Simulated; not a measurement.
**A low-energy model for TiSe2 (1H sheet): bands, U and J**

The cell holds 3 atoms: 1 Ti and 2 Se. Its edges and angles: a = 3.493 Å, b = 3.493 Å, c = 30.368 Å, α = 90.0°, β = 90.0°, γ = 120.0°. Vacuum lies along c.

```yaml
method: DFT, PBE, plane waves, PAW (and 1 further level or step)
program: unnamed code
settings_of_one_run: cutoff 420 eV, 12×12×1 k-mesh, smearing width 0.08 eV, default PAW, coordination {"Ti": "prismatic"}, magnetic state non-magnetic by constraint
cost: 3 runs, 11 min in all on 8 threads of Arm Neoverse V2, shared host (the runs of this entry)
notes: The structure was relaxed with PBE. Limits: no spin-orbit coupling.
ti_d: U 2.01 eV, U′ 1.46 eV, J 0.25 eV, bare V 12.2 eV
ti_d_anion_p: U 8.98 eV, U′ 8.06 eV, J 0.46 eV, bare V 16.6 eV
method: constrained RPA on non-magnetic PBE, 6×6×1 mesh, static; search for lower states off
```

For Ti d, screening cuts the on-site interaction from 12.20 eV to 2.01 eV. U − 2J differs from U′ by +0.04 eV, so the Kanamori relation holds well.

[Paths, hosts, dates, memory and timing lines, banners, echoed tables and standing remarks are left out of the program output.]

[Logs are printed without paths, hosts, clocks, repeated set-up lines and the standing remarks that a program may print on its own settings, such as how far it seeks lower states.]

[Runs of the session that timed out or met a known fault of the program may be left out.]

[Hosts, paths, dates, database ids (printed as entryN), source tags and the programs' standing remarks are cut or masked in the printed files.]
